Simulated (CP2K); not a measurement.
# NEXAFS of 2-formylthiazole from linear-response TDDFT

Where do the core excitations of 2-formylthiazole lie (S L₂,₃ edge), and which settings decide that?

Main program and level: CP2K 2026.2; linear-response TDDFT with core-valence separation, all-electron GAPW.

### Step 1. Starting point

Bond lengths: O1–C2 1.231 Å, C2–C3 1.446 Å, C3–N4 1.319 Å, N4–C5 1.382 Å, C5–C6 1.379 Å, C3–S7 1.712 Å, C6–S7 1.715 Å, C2–H8 1.104 Å, C5–H9 1.084 Å, C6–H10 1.081 Å. Angles: O1–C2–C3 126.8°, O1–C2–H8 119.4°, C3–C2–H8 113.8°, C2–C3–N4 122.4°, C2–C3–S7 121.5°, N4–C3–S7 116.1°, C3–N4–C5 109.2°, N4–C5–C6 115.6°, N4–C5–H9 119.3°, C6–C5–H9 125.1°, C5–C6–S7 109.7°, C5–C6–H10 128.7°, S7–C6–H10 121.7°, C3–S7–C6 89.4°.

### Step 2. Relaxing the start structure

The start structure is a rough guess, built from the bonding pattern.

run.inp

```
&GLOBAL
  PROJECT mol
  RUN_TYPE GEO_OPT
  PRINT_LEVEL LOW
  PREFERRED_DIAG_LIBRARY SCALAPACK
&END GLOBAL
&MOTION
  &GEO_OPT
    OPTIMIZER BFGS
    MAX_ITER 60
    MAX_FORCE 6.0E-4
    MAX_DR 6.0E-3
    RMS_DR 3.0E-3
  &END GEO_OPT
&END MOTION
&FORCE_EVAL
  &DFT
    BASIS_SET_FILE_NAME BASIS_MOLOPT_UZH
    POTENTIAL_FILE_NAME POTENTIAL_UZH
    CHARGE 0
    &MGRID
      CUTOFF 320
      REL_CUTOFF 40
    &END MGRID
    &SCF
      EPS_SCF 1.0E-6
      MAX_SCF 60
    &END SCF
    &XC
      &XC_FUNCTIONAL PBE
      &END XC_FUNCTIONAL
    &END XC
  &END DFT
  &SUBSYS
    &CELL
      ABC 12 12 12
      PERIODIC XYZ
    &END CELL
    &TOPOLOGY
      &CENTER_COORDINATES
      &END CENTER_COORDINATES
    &END TOPOLOGY
    &COORD
      O    -2.672900   -1.167800   -0.800100
      C    -1.905800   -0.884800    0.119600
      C    -0.599900   -0.275900    0.003000
      N     0.151200   -0.010200    1.053600
      C     1.335000    0.565700    0.631800
      C     1.466000    0.728900   -0.730800
      S     0.060700    0.142800   -1.520400
      H    -2.205000   -1.100900    1.159600
      H     2.077700    0.851400    1.367500
      H     2.293000    1.150700   -1.283800
    &END COORD
    &KIND O
      BASIS_SET TZV2P-MOLOPT-PBE-GTH-q6
      POTENTIAL GTH-PBE-q6
    &END KIND
    &KIND C
      BASIS_SET TZV2P-MOLOPT-PBE-GTH-q4
      POTENTIAL GTH-PBE-q4
    &END KIND
    &KIND N
      BASIS_SET TZV2P-MOLOPT-PBE-GTH-q5
      POTENTIAL GTH-PBE-q5
    &END KIND
    &KIND S
      BASIS_SET TZV2P-MOLOPT-PBE-GTH-q6
      POTENTIAL GTH-PBE-q6
    &END KIND
    &KIND H
      BASIS_SET TZV2P-MOLOPT-PBE-GTH-q1
      POTENTIAL GTH-PBE-q1
    &END KIND
  &END SUBSYS
&END FORCE_EVAL
```

On the command line:

```
> OMP_NUM_THREADS=2 cp2k.psmp -i run.inp -o run.out
```

Numbers of over 12 decimals in the logs are rounded to 6 here.

The program printed:

```text
 [... set-up and first SCF ...]
    23 DIIS/Diag.  0.98E-06    1.2     0.00000065       -60.6794502177 -6.54E-13
  *** SCF run converged in    23 steps ***
  Electronic density on regular grids:        -36.0000000275       -0.0000000275
  Core density on regular grids:               35.9999999975       -0.0000000025
  Total charge density on r-space grids:       -0.0000000300
  Total charge density g-space grids:          -0.0000000300
  Overlap energy of the core charge distribution:               1.8662e-06
[...]
Total charge density on r-space grids:        0.0000000339
  Total charge density g-space grids:           0.0000000339
  Overlap energy of the core charge distribution:               1.66332e-06
  Self energy of the core charge distribution:               -148.107891
  Core Hamiltonian energy:                                     42.489231
  Hartree energy:                                              61.153697
  Exchange-correlation energy:                                -16.216700
  Total energy:                                               -60.681661
 ENERGY| Total FORCE_EVAL ( QS ) energy [hartree]            -60.681661
```

Elapsed: 4.8 min, on 2 threads of Arm Neoverse V1, shared host; peak memory 1 GiB.

The optimisation converged. Bond lengths (Å): O1–C2 1.228, C2–C3 1.469, C3–N4 1.324, C3–S7 1.744, N4–C5 1.363, C5–C6 1.383, C6–S7 1.706, C–H 1.086 to 1.113.

### Step 3. S L₂,₃ edge, PBEh(45%), aug-cc-pVDZ

One atom of each bonding pattern is excited: S7 (bonded to 2 C).

run.inp

```
&GLOBAL
  PROJECT mol
  RUN_TYPE ENERGY
  PRINT_LEVEL LOW
  PREFERRED_DIAG_LIBRARY SCALAPACK
&END GLOBAL
&FORCE_EVAL
  &DFT
    BASIS_SET_FILE_NAME EMSL_BASIS_SETS
    POTENTIAL_FILE_NAME POTENTIAL
    AUTO_BASIS RI_XAS MEDIUM
    CHARGE 0
    &MGRID
      CUTOFF 300
      REL_CUTOFF 50
      NGRIDS 5
    &END MGRID
    &QS
      METHOD GAPW
    &END QS
    &POISSON
      PERIODIC NONE
      PSOLVER WAVELET
    &END POISSON
    &SCF
      SCF_GUESS ATOMIC
      EPS_SCF 1.0E-07
      MAX_SCF 60
    &END SCF
    &RELATIVISTIC
      METHOD ZORA
      ZORA_TYPE MP
      TRANSFORMATION ATOM
    &END RELATIVISTIC
    &XC
      &XC_FUNCTIONAL
        &HYB_GGA_XC_PBEH
          _BETA 0.45
        &END HYB_GGA_XC_PBEH
      &END XC_FUNCTIONAL
      &HF
        FRACTION 0.45
        &MEMORY
          MAX_MEMORY 4800
        &END MEMORY
      &END HF
    &END XC
    &XAS_TDP
      &DONOR_STATES
        DEFINE_EXCITED BY_INDEX
        ATOM_LIST 7
        STATE_TYPES 2p
        N_SEARCH 11
        LOCALIZE
      &END DONOR_STATES
      TAMM_DANCOFF T
      N_EXCITED 16
      EXCITATIONS RCS_SINGLET
      EXCITATIONS RCS_TRIPLET
      SOC
      GRID S 150 200
      &KERNEL
        RI_REGION 3
        &XC_FUNCTIONAL
          &HYB_GGA_XC_PBEH
            _BETA 0.45
          &END HYB_GGA_XC_PBEH
        &END XC_FUNCTIONAL
        &EXACT_EXCHANGE
          FRACTION 0.45
        &END EXACT_EXCHANGE
      &END KERNEL
    &END XAS_TDP
    &LOCALIZE
    &END LOCALIZE
  &END DFT
  &SUBSYS
    &CELL
      ABC 13 13 13
      PERIODIC NONE
    &END CELL
    &TOPOLOGY
      &CENTER_COORDINATES
      &END CENTER_COORDINATES
    &END TOPOLOGY
    &COORD
      O    -2.662348   -1.147084   -0.811550
      C    -1.934272   -0.889851    0.143347
      C    -0.607436   -0.272262    0.020334
      N     0.174299    0.005183    1.052274
      C     1.341903    0.564369    0.626188
      C     1.459515    0.719397   -0.743483
      S     0.061332    0.145556   -1.535274
      H    -2.227325   -1.112881    1.194057
      H     2.098908    0.852653    1.352911
      H     2.295423    1.134918   -1.298805
    &END COORD
    &KIND O
      BASIS_SET aug-cc-pVDZ
      POTENTIAL ALL
    &END KIND
    &KIND C
      BASIS_SET aug-cc-pVDZ
      POTENTIAL ALL
    &END KIND
    &KIND N
      BASIS_SET aug-cc-pVDZ
      POTENTIAL ALL
    &END KIND
    &KIND S
      BASIS_SET aug-cc-pVDZ
      POTENTIAL ALL
    &END KIND
    &KIND H
      BASIS_SET aug-cc-pVDZ
      POTENTIAL ALL
    &END KIND
  &END SUBSYS
&END FORCE_EVAL
```

The program printed:

```text
[banner, memory and clock lines left out]
 [... set-up lines ...]
 [... banner ...]
 TOTAL NUMBERS AND MAXIMUM NUMBERS
  Total number of            - Atomic kinds:                                   5
                             - Atoms:                                         10
                             - Shell sets:                                    71
                             - Shells:                                        80
                             - Primitive Cartesian functions:                147
                             - Cartesian basis functions:                    206
                             - Spherical basis functions:                    192
  Maximum angular momentum of the orbital basis functions:                     2
 SCF PARAMETERS         Density guess:                                    ATOMIC
                        max_scf:                                              60
                        max_scf_history:                                       0
                        max_diis:                                              4
                        eps_scf:                                        1.00E-07
                        eps_scf_history:                                0.00E+00
                        eps_diis:                                       1.00E-01
                        eps_eigval:                                     1.00E-05
                        level_shift [a.u.]:                             0.000000
                        Mixing method:                           DIRECT_P_MIXING
                        No outer SCF
 Extrapolation method: initial_guess
 Number of electrons:                                                         58
 Number of occupied orbitals:                                                 29
 Number of molecular orbitals:                                                29
 Number of orbital functions:                                                192
 Number of independent orbital functions:                                    192
 SCF WAVEFUNCTION OPTIMIZATION
  Step     Update method      Time    Convergence         Total energy    Change
     1 P_Mix/Diag. 0.40E+00   21.5     1.47725976      -685.7176620667 -6.86E+02
     2 P_Mix/Diag. 0.40E+00    3.2     0.94106816      -684.6897950308  1.03E+00
     3 P_Mix/Diag. 0.40E+00    3.2     0.60684404      -684.2178476133  4.72E-01
     4 P_Mix/Diag. 0.40E+00    3.2     0.38516095      -683.9878011801  2.30E-01
     5 P_Mix/Diag. 0.40E+00    3.2     0.24176392      -683.8694980907  1.18E-01
     6 P_Mix/Diag. 0.40E+00    3.2     0.15028731      -683.8058720012  6.36E-02
     7 P_Mix/Diag. 0.40E+00    3.2     0.09261309      -683.7704567375  3.54E-02
     8 DIIS/Diag.  0.17E-02    3.2     0.05658321      -683.7502524512  2.02E-02
     9 DIIS/Diag.  0.35E-03    3.2     0.00124661      -683.7215941135  2.87E-02
    10 DIIS/Diag.  0.73E-03    3.2     0.00162473      -683.7215900744  4.04E-06
    11 DIIS/Diag.  0.11E-03    3.1     0.00032182      -683.7215952033 -5.13E-06
    12 DIIS/Diag.  0.30E-04    3.2     0.00004612      -683.7215953006 -9.73E-08
    13 DIIS/Diag.  0.12E-04    3.2     0.00000826      -683.7215953022 -1.58E-09
    14 DIIS/Diag.  0.72E-05    3.2     0.00000473      -683.7215953024 -1.71E-10
    15 DIIS/Diag.  0.30E-05    3.2     0.00000147      -683.7215953024 -6.71E-11
    16 DIIS/Diag.  0.14E-05    3.2     0.00000073      -683.7215953025 -9.89E-12
    17 DIIS/Diag.  0.83E-06    3.2     0.00000044      -683.7215953025 -1.48E-12
    18 DIIS/Diag.  0.16E-06    3.2     0.00000020      -683.7215953025  2.27E-13
    19 DIIS/Diag.  0.11E-06    3.1     0.00000008      -683.7215953025  0.00E+00
  *** SCF run converged in    19 steps ***
  Electronic density on regular grids:        -39.9254892394       18.0745107606
  Core density on regular grids:               58.0000000000       -0.0000000000
  Hard and soft densities (Lebedev):         -232.4483122656     -214.3738019564
  Total Rho_soft + Rho1_hard - Rho1_soft      -57.9999995485
  Total charge density (r-space):               0.0000004515
  Total Rho_soft + Rho0_soft (g-space):         0.0000005550
  Overlap energy of the core charge distribution:               6.33057e-06
  Self energy of the core charge distribution:               -413.335597
  Core Hamiltonian energy:                                   -272.150906
  Hartree energy:                                             132.703515
  Exchange-correlation energy:                                -11.560080
  Hartree-Fock Exchange energy:                               -27.704858
  GAPW| Exc from hard and soft atomic rho1:                   -24.245025
  GAPW| local Eh = 1 center integrals:                        -67.428650
  Total energy:                                              -683.721595
  !===========================================================================!
  !                              XAS TDP                                      !
  !    Starting TDDFPT driven X-rays absorption spectroscopy calculations     !
  !===========================================================================!
  # Create and initialize the XAS_TDP environment
 LOCALIZE| The spread relative to a set of orbitals is computed
 LOCALIZE| Orbitals to be localized: Those with index between          1 and       11
 LOCALIZE| Spread defined by the Berry phase operator
 LOCALIZE| Optimal unitary transformation generated by Jacobi algorithm
  XAS_TDP| Reference calculation: Restricted Closed-Shell Kohn-Sham
  XAS_TDP| Tamm-Dancoff Approximation (TDA): On
  XAS_TDP| Transition Dipole Representation: VELOCITY
  XAS_TDP| EPS_PGF_XAS: 1.0E-05 (= EPS_PGF_ORB)
  XAS_TDP| EPS_FILTER: 1.0E-10
  XAS_TDP| Radial Grid(s) Info: Kind,  na,  nr
                                   S, 150, 200
  XAS_TDP| RI Region's Radius:  3.00 Ang
  XAS_TDP| XC Kernel Functional(s) used for the kernel:
 [... set-up lines ...]
  XAS_TDP| Exact Exchange Kernel: Yes
  EXACT_EXCHANGE| Scale: 0.450
  EXACT_EXCHANGE| Potential : Coulomb
  EXACT_EXCHANGE| EPS_SCREENING: 1.0E-08
  XAS_TDP| Overlap matrix occupation:  1.00
  # Localizing core orbitals for better identification
    Spread Functional     sum_in -w_i ln(|z_in|^2)    sum_in w_i(1-|z_in|^2)
                          sum_in w_i(1-|z_in|^2)/n
    Initial Spread (Berry) :                 1.5905879081        1.5868067232
                                             0.1442551567
    Localization by iterative Jacobi rotation
    Localization  for spin   1 converged in  12222 iterations
    Spread Functional     sum_in -w_i ln(|z_in|^2)    sum_in w_i(1-|z_in|^2)
                          sum_in w_i(1-|z_in|^2)/n
    Total Spread (Berry) :                   1.3260615717        1.3238197767
                                             0.1203472524
  # Diagonalize localized MOs wrt the KS matrix in the subspace of each excited
    atom for better donor state identification.
  # Assign the relevant subset of the   11  lowest energy MOs to excited atoms
                    Associated    Associated        Distance to   MO spread (Ang^2)
  Spin  MO index    atom index     atom kind    MO center (Ang)   -w_i ln(|z_ij|^2)
     1         1             7             S          4.431E-06           3.564E-03
     1         8             7             S          1.975E-03           7.642E-02
     1         9             7             S          1.286E-04           6.824E-02
     1        10             7             S          1.860E-03           6.820E-02
     1        11             7             S          3.910E-05           6.808E-02
  # Integrating the xc kernel on the atomic grids ...
      Excited atom, natoms in RI_REGION:
                 7                    7
  # Computing the RI 3-center Coulomb integrals ...
  # Computing the RI 3-center Exchange integrals for batch    1(/   1) of 1 atoms of kind: S
  # Start of calculations for donor state of type 2p for atom   7 of kind S
    The following localized MO(s) have been associated with the donor state(s)
    based on the overlap with the components of a minimal STO basis:
                                             Spin   MO index     overlap(sum)
                                                1          9          1.55596
                                                1         10          1.38067
                                                1         11          1.29590
    The next best overlap for spin 1 is 0.01132 for MO with index    8
    Mulliken population analysis retricted to the associated MO(s) yields:
                                                  Spin  MO index     charge
                                                     1         9      1.002
                                                     1        10      1.002
                                                     1        11      1.000
    Calculations done:
    First singlet XAS excitation energy (eV):                163.889364
    First triplet XAS excitation energy (eV):                163.660939
    First SOC XAS excitation energy (eV):                    163.333734
  !===========================================================================!
  !     End of TDDFPT driven X-rays absorption spectroscopy calculations      !
  !===========================================================================!
 ENERGY| Total FORCE_EVAL ( QS ) energy [hartree]           -683.721595
```

Run time: 91 s. Hardware: 2 threads; peak memory 2 GiB.

192 basis functions. The leading line of an atom is its first one with 35 % of the strongest within 2.5 eV of its lowest line over the strength cut. The first lines with a strength over 0.0003, states within 0.01 eV together:

```csv
atom,energy (eV),states,"strength, one atom"
S7 (bonded to 2 C),164.61,2,0.0004
,164.69,2,0.0019
,165.02,1,0.0019
,165.76,2,0.0017
,166.10,1,0.0037
,166.83,2,0.0011
,166.94,1,0.0009
```

Broadened with Gaussians of full width 0.5 eV, alike atoms added (oscillator strength per eV; rows of zeros left out):

| E (eV) | sum |
| --- | --- |
| 163.50 | 0.001 |
| 164.25 | 0.001 |
| 164.50 | 0.004 |
| 164.75 | 0.006 |
| 165.00 | 0.005 |
| 165.25 | 0.002 |
| 165.50 | 0.002 |
| 165.75 | 0.005 |
| 166.00 | 0.008 |
| 166.25 | 0.006 |
| 166.50 | 0.003 |
| 166.75 | 0.014 |
| 167.00 | 0.025 |
| 167.25 | 0.014 |
| 167.50 | 0.006 |
| 167.75 | 0.010 |
| 168.00 | 0.021 |
| 168.25 | 0.017 |
| 168.50 | 0.006 |
| 168.75 | 0.004 |
| 169.00 | 0.007 |
| 169.25 | 0.007 |
| 169.50 | 0.004 |
| 169.75 | 0.003 |
| 170.00 | 0.005 |
| 170.25 | 0.005 |
| 170.50 | 0.002 |
| 170.75 | 0.001 |
| 171.00 | 0.001 |
| 171.25 | 0.002 |

### Step 4. GW2X correction, S L₂,₃ edge

Changed: GW2X switched on. The orbitals of the earlier run with this functional and basis are copied in, so most of the SCF is skipped.

run.inp: that of step 3 with these lines changed.

```diff
@@ -25,3 +25,3 @@
     &SCF
-      SCF_GUESS ATOMIC
+      SCF_GUESS RESTART
       EPS_SCF 1.0E-07
@@ -72,2 +72,4 @@
       &END KERNEL
+      &GW2X
+      &END GW2X
     &END XAS_TDP
```

The program printed:

```text
 [... SCF ...]
 Total energy:                                              -683.721595
 [...]
  # Start of calculations for donor state of type 2p for atom   7 of kind S
    The following localized MO(s) have been associated with the donor state(s)
    based on the overlap with the components of a minimal STO basis:
                                             Spin   MO index     overlap(sum)
                                                1          9          1.55596
                                                1         10          1.38067
                                                1         11          1.29590
    The next best overlap for spin 1 is 0.01132 for MO with index    8
    Mulliken population analysis retricted to the associated MO(s) yields:
                                                  Spin  MO index     charge
                                                     1         9      1.002
                                                     1        10      1.002
                                                     1        11      1.000
    - GW2X correction for donor MO with spin  1 and MO index    9:
                             iteration                convergence (eV)
                                     1                        9.121950
                                     2                        1.186796
                                     3                        0.008647
      Final GW2X shift for this donor MO (eV):   2.911154
    - GW2X correction for donor MO with spin  1 and MO index   10:
                             iteration                convergence (eV)
                                     1                        9.137100
[...]
Final GW2X shift for this donor MO (eV):   2.958303
    - GW2X correction for donor MO with spin  1 and MO index   11:
                             iteration                convergence (eV)
[...]
2                        1.209713
                                     3                        0.009033
      Final GW2X shift for this donor MO (eV):   2.941675
    Calculations done:
    First singlet XAS excitation energy (eV):                166.847663
    First triplet XAS excitation energy (eV):                166.602459
    First SOC XAS excitation energy (eV):                    166.276379
    Ionization potentials for XPS (GW2X + SOC):              173.145637
                                                             172.075067
                                                             171.982537
  !===========================================================================!
  !     End of TDDFPT driven X-rays absorption spectroscopy calculations      !
  !===========================================================================!
 ENERGY| Total FORCE_EVAL ( QS ) energy [hartree]           -681.777983
```

Run time: 37 s. Hardware: 2 threads; peak memory 2.1 GiB.

The closing ENERGY line (-681.778 Ha) differs from the SCF total energy (-683.722 Ha); it is printed after the GW2X step and isn't used here.

The lowest line over the strength cut lies at 167.54 eV, against 164.61 eV (PBEh(45%), aug-cc-pVDZ).

Core ionisation energies at this level: S7 171.98/172.08/173.15 eV; the 2p½ level lies 1.12 eV above the 2p3/2 pair.

(Continued in part 2 of 2.)

[Banner, clock and machine lines of the logs are left out without a mark of their own.]

[Logs are printed without paths, hosts, clocks, repeated set-up lines and the standing remarks that a program may print on its own settings, such as how far it seeks lower states.]

[Hosts, paths, dates, database ids (printed as entryN), source tags and the programs' standing remarks are cut or masked in the printed files.]
